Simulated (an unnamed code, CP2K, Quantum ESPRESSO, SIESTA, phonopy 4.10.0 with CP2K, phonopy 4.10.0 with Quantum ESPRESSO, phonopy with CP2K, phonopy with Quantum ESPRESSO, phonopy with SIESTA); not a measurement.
## SiTe2 (P-6m2): modes at Γ in several programs

Wanted: relaxed cell and Γ modes of SiTe2 (P-6m2), from more than one program.

Program: Quantum ESPRESSO 7.5. Level of theory: DFT LDA, plane waves, GBRV ultrasoft pseudopotentials (first level). Results are calculated unless marked as measured.

Report form: the programs' logs are mostly left out.

## (1) The starting structure

The cell holds 3 atoms: 1 Si and 2 Te. Cell: a = 3.680 Å, b = 3.680 Å, c = 20.000 Å, α = 90.0°, β = 90.0°, γ = 120.0°. Vacuum lies along c.

## (2) A first look

A cheap run with smearing and empty bands tells whether the crystal has a gap, which sets the smearing width and the k meshes later on.

This step: DFT LDA, scalar-relativistic, plane waves, PAW; PAW set soft_1 (unnamed code).

The input, input.yaml:

```yaml
crystal:
  lattice:
    - [3.68, 0.0, 0.0]
    - [-1.84, 3.18697, 0.0]
    - [0.0, 0.0, 20.0]
  atoms:
    - { symbol: Si, position: [0.333333, 0.666667, 0.5] }
    - { symbol: Te, position: [0.666667, 0.333333, 0.59] }
    - { symbol: Te, position: [0.666667, 0.333333, 0.41] }
kpoints:
  mp_grid: { grid: [6, 6, 1] }
hamiltonian:
  xc: lda
  pseudopotentials: { kind: paw, paw: { folder: soft_1 }, xc_functional: pbe }
scf:
  occupations: { method: gaussian, width: 0.1 }
output:
  forces: true
  stress: true
  eigenvalues: true
```

Command:

```
$ dft run input.yaml --threads 2 --pin off --max-ram 5120MiB --backend cpu --events-out ev --progress --plain --runs-dir out
```

Elapsed: 2 s, on 2 threads of Intel Xeon at 2.60GHz (Ice Lake), shared host; peak memory 0.42 GiB.

Numbers from this step:

- gap on the k-mesh: 0 eV
- area per atom: 3.909 Å²

No gap opens on this mesh, so smearing is kept.

## (3) Relaxing the cell, Quantum ESPRESSO LDA

A level has its own equilibrium cell, which is sought here; levels that aren't relaxed below take the first one's cell. Plane waves with GBRV ultrasoft potentials: the basis doesn't move with the atoms and converges with the cutoff.

This step: DFT LDA, plane waves, GBRV ultrasoft pseudopotentials (Quantum ESPRESSO 7.5).

The input, relax.py:

```python
import os
import numpy as np
from ase.io import read, write
from ase.calculators.espresso import Espresso, EspressoProfile
from ase.constraints import FixSymmetry
from ase.optimize import BFGS
from ase.filters import FrechetCellFilter

def calculator(label):
    return Espresso(profile=EspressoProfile(command='mpirun -n 2 pw.x -nk 2', pseudo_dir=os.path.abspath('pseudo')), directory=label,
                    pseudopotentials={'Si': 'Si.upf', 'Te': 'Te.upf'}, kpts=(15, 15, 1),
                    input_data=dict(ecutwfc=54.0, ecutrho=324.0, occupations='smearing', smearing='fd', degauss=0.00735, conv_thr=1e-10,
                                    mixing_beta=0.7, electron_maxstep=200, tprnfor=True, tstress=True))

atoms = read('POSCAR')
atoms.set_constraint(FixSymmetry(atoms, symprec=1e-3))
atoms.calc = calculator('relax')
opt = BFGS(FrechetCellFilter(atoms, mask=[1, 1, 0, 0, 0, 1]), trajectory='relax.traj')
if not opt.run(fmax=0.002, steps=80):
    raise RuntimeError('relaxation not converged')
print('cell', atoms.cell.cellpar().round(4), 'volume per atom', round(atoms.get_volume() / len(atoms), 4))
```

The input, POSCAR:

```
Si Te
 1.0000000000000000
     3.6800000000000002    0.0000000000000000    0.0000000000000000
    -1.8400000000000001    3.1869700000000001    0.0000000000000000
     0.0000000000000000    0.0000000000000000   20.0000000000000000
 Si  Te 
   1   2
Direct
  0.3333329999999999  0.6666669999999999  0.5000000000000000
  0.6666670000000000  0.3333330000000000  0.5900000000000000
  0.6666670000000000  0.3333330000000000  0.4100000000000000
```

Command:

```
$ python relax.py
```

Step by step:

```tsv
step	energy less that of the first step (eV)	largest force (eV/Å)	volume (Å³)
1	0.0000	0.0974	234.56
2	-0.0140	0.1235	232.98
3	-0.1025	0.4621	212.35
4	-0.1089	0.3828	214.50
5	-0.1189	0.2347	215.31
6	-0.1282	0.0482	214.00
7	-0.1297	0.0029	212.45
8	-0.1298	0.0033	211.99
9	-0.1298	0.0005	211.96
```

```tsv
cell as run	before	after	change
a (Å)	3.680	3.498	-4.9 %
b (Å)	3.680	3.498	-4.9 %
```

The atoms that moved most (Å, along periodic axes as changes of fractional coordinates times the final cell, across vacuum about the mean position):

```tsv
atom	dx	dy	dz	length
Te2	0.000	0.000	0.090	0.090
Te3	0.000	0.000	-0.090	0.090
```

Final coordinates:

```
Si Te
1.0
     3.49818    0.00000    0.00000
    -1.74909    3.02951    0.00000
     0.00000    0.00000   20.00000
Si Te
1 2
Direct
  0.33333 0.66667 0.50000
  0.66667 0.33333 0.59452
  0.66667 0.33333 0.40548
```

Worked out from the results:

```yaml
area_per_atom: 3.533 Å²
```

The cutoff is raised for this step, since the stress converges more slowly than the forces and a low one would shrink the cell.

## (4) Displaced cells, Quantum ESPRESSO LDA (own cell)

At the zone centre all cells move alike, so single atoms of the unit cell are moved, by 0.02 Å along the few directions that symmetry leaves unlike. In this tall cell the chosen directions point almost along c, so the in-plane shifts are only some thousandths of an Å and the in-plane and shear modes carry more noise.

The input, forces.py:

```python
import os
import numpy as np
from ase.io import read, write
from ase.calculators.espresso import Espresso, EspressoProfile
from glob import glob

def calculator(label):
    return Espresso(profile=EspressoProfile(command='mpirun -n 2 pw.x -nk 2', pseudo_dir=os.path.abspath('pseudo')), directory=label,
                    pseudopotentials={'Si': 'Si.upf', 'Te': 'Te.upf'}, kpts=(15, 15, 1),
                    input_data=dict(ecutwfc=40.0, ecutrho=240.0, occupations='smearing', smearing='fd', degauss=0.00735, conv_thr=1e-10,
                                    mixing_beta=0.7, electron_maxstep=200, tprnfor=True, tstress=False))

forces = []
for name in sorted(glob('POSCAR-*')):
    atoms = read(name, format='vasp')
    atoms.calc = calculator(name.replace('POSCAR', 'disp'))
    forces.append(atoms.get_forces())
    print(name, 'energy', round(atoms.get_potential_energy(), 6), 'eV  largest force', round(float(abs(forces[-1]).max()), 5), 'eV/A', flush=True)
np.save('forces.npy', np.array(forces))
```

The input, POSCAR:

```
Si Te
 1.0000000000000000
     3.4981813656787133    0.0000000000000000    0.0000000000000000
    -1.7490906828393566    3.0295139297231066    0.0000000000000000
     0.0000000000000000    0.0000000000000000   20.0000000000000000
 Si  Te 
   1   2
Direct
  0.3333333333333334  0.6666666666666666  0.5000000000000000
  0.6666666666666666  0.3333333333333334  0.5945157000000000
  0.6666666666666666  0.3333333333333334  0.4054843000000000
```

The input, displace.py:

```python
import phonopy
from phonopy.interface.calculator import read_crystal_structure, write_supercells_with_displacements

cell, info = read_crystal_structure('POSCAR', interface_mode='vasp')
ph = phonopy.Phonopy(cell, supercell_matrix=[1, 1, 1], primitive_matrix='P')
ph.generate_displacements(distance=0.02)
write_supercells_with_displacements('vasp', ph.supercell, ph.supercells_with_displacements)
ph.save('phonopy_disp.yaml')
print(len(ph.supercells_with_displacements), 'displaced supercells of', len(ph.supercell), 'atoms')
```

Command:

```
$ python displace.py
$ python forces.py
```

Hardware: 2 MPI ranks.

The largest force components lie between 0.066 and 0.085 eV/Å. The forces are taken at 40 Ry, well under the cutoff of the relaxation, so they carry a larger basis error.

## (5) From forces to phonons, Quantum ESPRESSO LDA (own cell)

Forces over shifts give the constants, symmetry fills in the rest, and the drift of the forces is removed so that the acoustic modes vanish at Γ.

The input, phonons.py:

```python
import numpy as np
import phonopy

ph = phonopy.load('phonopy_disp.yaml', produce_fc=False, is_nac=False)
f = np.load('forces.npy')
ph.forces = f - f.mean(axis=1, keepdims=True)
ph.produce_force_constants()
ph.symmetrize_force_constants()
ph.run_qpoints([[0, 0, 0]])
print('THz', np.round(ph.qpoints.frequencies[0], 3))
ph.set_irreps([0, 0, 0], degeneracy_tolerance=0.05)
ph.show_irreps()
```

Command:

```
$ python phonons.py
```

Worked out from the results:

```yaml
highest_optical_zone_centre_mode_no_lo_to_term: 189.7 cm⁻¹
lowest_optical_zone_centre_mode: 59.96 cm⁻¹
```

No LO-TO term; unit eigenvectors of the mass-weighted matrix. The modes at Γ (shares of kinetic energy by element, %):

```tsv
mode	frequency (cm⁻¹)	Si %	Te %
1	0.0	10	90
2	0.0	10	90
3	0.0	10	90
4	60.0	0	100
5	60.0	0	100
6	120.2	0	100
7	165.9	90	10
8	165.9	90	10
9	189.7	90	10
```

Displacements in mode 4 (60.0 cm⁻¹), the largest set to 1:
```
Si1  0.00  0.00  0.00
Te2 -0.02 -1.00  0.00
Te3  0.02  1.00  0.00
```

Displacements in mode 9 (189.7 cm⁻¹), the largest set to 1:
```
Si1  0.00  0.00  1.00
Te2  0.00  0.00 -0.11
Te3  0.00  0.00 -0.11
```

The lowest optical mode at Γ lies at 60 cm⁻¹.

## (6) Relaxing the atoms, CP2K LDA DZVP-MOLOPT-SR-GTH

The cell is kept, and the atoms are brought to rest at this level, so that the force constants belong to its own geometry. Gaussian orbitals (DZVP-MOLOPT-SR-GTH) carry the states and a plane-wave grid the density; both limit the forces.

This step: DFT LDA, Gaussian and plane waves, DZVP-MOLOPT-SR-GTH basis, GTH pseudopotentials (CP2K 2026.2).

The input, relax.py:

```python
import os
import numpy as np
from ase.io import read, write
from ase.units import Rydberg
from ase.calculators.cp2k import CP2K
from ase.constraints import FixSymmetry
from ase.optimize import BFGS

INP = '''&FORCE_EVAL
 &DFT
  &XC
   &XC_FUNCTIONAL PADE
   &END
  &END
  &MGRID
   REL_CUTOFF 60
  &END
  &QS
   EPS_DEFAULT 1E-12
  &END
  &KPOINTS
   SCHEME MONKHORST-PACK 15 15 1
   GAMMA_CENTERED T
  &END
  &SCF
   EPS_SCF 2E-8
   SCF_GUESS ATOMIC
   ADDED_MOS 8
   &DIAGONALIZATION
   &END
   &MIXING
    METHOD BROYDEN_MIXING
    ALPHA 0.2
    NBUFFER 10
   &END
   &SMEAR
    METHOD FERMI_DIRAC
    ELECTRONIC_TEMPERATURE 1160
   &END
  &END
 &END
&END'''

def calculator(label):
    return CP2K(command='mpirun -n 2 cp2k.psmp -s', label=label, xc=None, basis_set='DZVP-MOLOPT-SR-GTH', basis_set_file='BASIS_MOLOPT',
                potential_file='GTH_POTENTIALS', pseudo_potential='GTH-PADE', cutoff=800 * Rydberg, max_scf=200,
                stress_tensor=False, print_level='MEDIUM', inp=INP)

atoms = read('POSCAR')
atoms.set_constraint(FixSymmetry(atoms, symprec=1e-3))
atoms.calc = calculator('relax')
opt = BFGS(atoms, trajectory='relax.traj')
if not opt.run(fmax=0.002, steps=80):
    raise RuntimeError('relaxation not converged')
print('cell', atoms.cell.cellpar().round(4), 'volume per atom', round(atoms.get_volume() / len(atoms), 4))
```

POSCAR is that of step 4.

Command:

```
$ python relax.py
```

Hardly anything moved in the relaxation; the energy changed by under 0.2 meV an atom.

The free energy falls by 0.0 meV an atom, and the optimiser's largest gradient ends at 1.0e-6 eV/Å.

## (7) Displaced cells, CP2K LDA DZVP-MOLOPT-SR-GTH

In this tall cell the chosen directions point almost along c, so the in-plane shifts are only some thousandths of an Å and the in-plane and shear modes carry more noise.

The input, forces.py:

```python
import os
import numpy as np
from ase.io import read, write
from ase.units import Rydberg
from ase.calculators.cp2k import CP2K
from glob import glob

INP = '''&FORCE_EVAL
 &DFT
  &XC
   &XC_FUNCTIONAL PADE
   &END
  &END
  &MGRID
   REL_CUTOFF 60
  &END
  &QS
   EPS_DEFAULT 1E-12
  &END
  &KPOINTS
   SCHEME MONKHORST-PACK 15 15 1
   GAMMA_CENTERED T
  &END
  &SCF
   EPS_SCF 2E-8
   SCF_GUESS ATOMIC
   ADDED_MOS 8
   &DIAGONALIZATION
   &END
   &MIXING
    METHOD BROYDEN_MIXING
    ALPHA 0.2
    NBUFFER 10
   &END
   &SMEAR
    METHOD FERMI_DIRAC
    ELECTRONIC_TEMPERATURE 1160
   &END
  &END
 &END
&END'''

def calculator(label):
    return CP2K(command='mpirun -n 2 cp2k.psmp -s', label=label, xc=None, basis_set='DZVP-MOLOPT-SR-GTH', basis_set_file='BASIS_MOLOPT',
                potential_file='GTH_POTENTIALS', pseudo_potential='GTH-PADE', cutoff=800 * Rydberg, max_scf=200,
                stress_tensor=False, print_level='MEDIUM', inp=INP)

forces = []
for name in sorted(glob('POSCAR-*')):
    atoms = read(name, format='vasp')
    atoms.calc = calculator(name.replace('POSCAR', 'disp'))
    forces.append(atoms.get_forces())
    print(name, 'energy', round(atoms.get_potential_energy(), 6), 'eV  largest force', round(float(abs(forces[-1]).max()), 5), 'eV/A', flush=True)
    atoms.calc.close()
np.save('forces.npy', np.array(forces))
```

The input, POSCAR:

```
Si Te
 1.0000000000000000
     3.4981813656787133    0.0000000000000000    0.0000000000000000
    -1.7490906828393566    3.0295139297231066    0.0000000000000000
     0.0000000000000000    0.0000000000000000   20.0000000000000000
 Si  Te 
   1   2
Direct
  0.3333333333333332  0.6666666666666666  0.5000000000000000
  0.6666666666666666  0.3333333333333333  0.5945337000000001
  0.6666666666666666  0.3333333333333333  0.4054663000000000
```

displace.py is that of step 4.

Command:

```
$ python displace.py
$ python forces.py
```

Worked out from the results:

```yaml
net_force_left_over_by_displaced_cell: 0, 0, 0 eV/Å
```

The largest force components lie between 0.056 and 0.080 eV/Å.

## (8) Force constants by phonopy, CP2K LDA DZVP-MOLOPT-SR-GTH

phonons.py is that of step 5.

Command:

```
$ python phonons.py
```

Numbers from this step:

* highest optical zone-centre mode (no LO-TO term): 175.1 cm⁻¹
* lowest optical zone-centre mode: 59.42 cm⁻¹

No LO-TO term; unit eigenvectors of the mass-weighted matrix. Modes at Γ, with each element's share of the kinetic energy:

```tsv
mode	frequency (cm⁻¹)	Si %	Te %
1	0.0	10	90
2	0.0	10	90
3	0.0	10	90
4	59.4	0	100
5	59.4	0	100
6	118.0	0	100
7	162.8	90	10
8	162.8	90	10
9	175.1	90	10
```

The highest optical mode goes from 190 cm⁻¹ in the first level to 175 cm⁻¹ in the same cell.

## (9) Side by side: Quantum ESPRESSO LDA GBRV ultrasoft 40 (own cell) and CP2K LDA DZVP-MOLOPT-SR-GTH 800

Modes are matched by rank at each shared wavevector, so modes of unlike symmetry can be paired where their order differs.

Numbers from this step:

```yaml
root_mean_square_difference: 6.28 cm⁻¹
largest_difference: 14.56 cm⁻¹
```

Mode numbers are those of the first run; the acoustic modes at Γ are left out. Frequencies side by side, by row:

```tsv
q (reciprocal lattice)	mode	Quantum ESPRESSO LDA GBRV ultrasoft 40 (own cell) (cm⁻¹)	CP2K LDA DZVP-MOLOPT-SR-GTH 800 (cm⁻¹)
0 0 0	4	59.96	59.42
0 0 0	5	59.96	59.42
0 0 0	6	120.2	118
0 0 0	7	165.9	162.8
0 0 0	8	165.9	162.8
0 0 0	9	189.7	175.1
```

The largest difference on the solved modes is 14.6 cm⁻¹, 7.7 % of the first level's highest frequency, between 190 and 175 cm⁻¹ as paired by rank.

## (10) Relaxing the atoms, SIESTA LDA TZP

The cell is kept, and the atoms are brought to rest at this level, so that the force constants belong to its own geometry. Strictly confined atomic orbitals (TZP) keep the basis small; forces then carry an error of the basis and a ripple from the real-space grid.

This step: DFT LDA, numerical atomic orbitals (TZP), PseudoDojo norm-conserving pseudopotentials converted to PSML (SIESTA 5.4.2).

The input, relax.py:

```python
import os
import numpy as np
from ase.io import read, write
from ase.units import Rydberg
from ase.calculators.siesta import Siesta
from ase.calculators.siesta.parameters import Species
from ase.constraints import FixSymmetry
from ase.optimize import BFGS

def calculator(label):
    return Siesta(label='siesta', directory=label, command='mpirun -n 2 siesta < PREFIX.fdf > PREFIX.out', xc='PW92', basis_set='TZP',
                  energy_shift=0.01 * Rydberg, mesh_cutoff=800 * Rydberg, spin='non-polarized', pseudo_path=os.path.abspath('pseudo'), symlink_pseudos=True,
                  species=[Species(symbol=e, basis_set='TZP', pseudopotential=e + '.psml') for e in ['Si', 'Te']],
                  fdf_arguments={'kgrid.MonkhorstPack': ['15 0 0 0.0', '0 15 0 0.0', '0 0 1 0.0'], 'SCF.DM.Tolerance': 1e-6, 'MaxSCFIterations': 200, 'SCF.MustConverge': True,
                                 'ElectronicTemperature': '0.1 eV', 'SCF.Mixer.Weight': 0.2, 'SCF.Mixer.History': 8, 'Diag.ParallelOverK': True,
                                 'Grid.CellSampling': ['0.5 0.5 0.0', '0.5 0.0 0.5', '0.0 0.5 0.5']})

atoms = read('POSCAR')
atoms.set_constraint(FixSymmetry(atoms, symprec=1e-3))
atoms.calc = calculator('relax')
opt = BFGS(atoms, trajectory='relax.traj')
if not opt.run(fmax=0.002, steps=80):
    raise RuntimeError('relaxation not converged')
print('cell', atoms.cell.cellpar().round(4), 'volume per atom', round(atoms.get_volume() / len(atoms), 4))
```

The input, POSCAR:

```
Si Te
 1.0000000000000000
     3.4981813656787133    0.0000000000000000    0.0000000000000000
    -1.7490906828393566    3.0295139297231066    0.0000000000000000
     0.0000000000000000    0.0000000000000000   20.0000000000000000
 Si  Te 
   1   2
Direct
  0.3333333333333334  0.6666666666666666  0.5000000000000000
  0.6666666666666666  0.3333333333333334  0.5945157000000000
  0.6666666666666666  0.3333333333333334  0.4054843000000000
```

Command:

```
$ python relax.py
```

Relaxation path:

```tsv
step	energy less that of the first step (eV)	largest force (eV/Å)
1	0.0000	0.2784
2	-0.0021	0.2498
3	-0.0108	0.0006
```

The atoms that moved most (Å):

```tsv
atom	dx	dy	dz	length
Te3	0.000	0.000	-0.039	0.039
Te2	0.000	0.000	0.039	0.039
```

The relaxed structure:

```xyz
3
Lattice="3.4982 0.0000 0.0000 -1.7491 3.0295 0.0000 0.0000 0.0000 20.0000" Properties=species:S:1:pos:R:3
Si    0.0000    2.0197   10.0000
Te    1.7491    1.0098   11.9291
Te    1.7491    1.0098    8.0709
```

The free energy falls by 3.6 meV an atom, and the optimiser's largest gradient ends at 6.2e-4 eV/Å.

(Part 1 of 2 ends here.)

[Host names and launcher messages were left out of these logs when they were recorded.]

[Logs are printed without paths, hosts, clocks, repeated set-up lines and the standing remarks that a program may print on its own settings, such as how far it seeks lower states.]

[Hosts, paths, dates, database ids (printed as entryN), source tags and the programs' standing remarks are cut or masked in the printed files.]
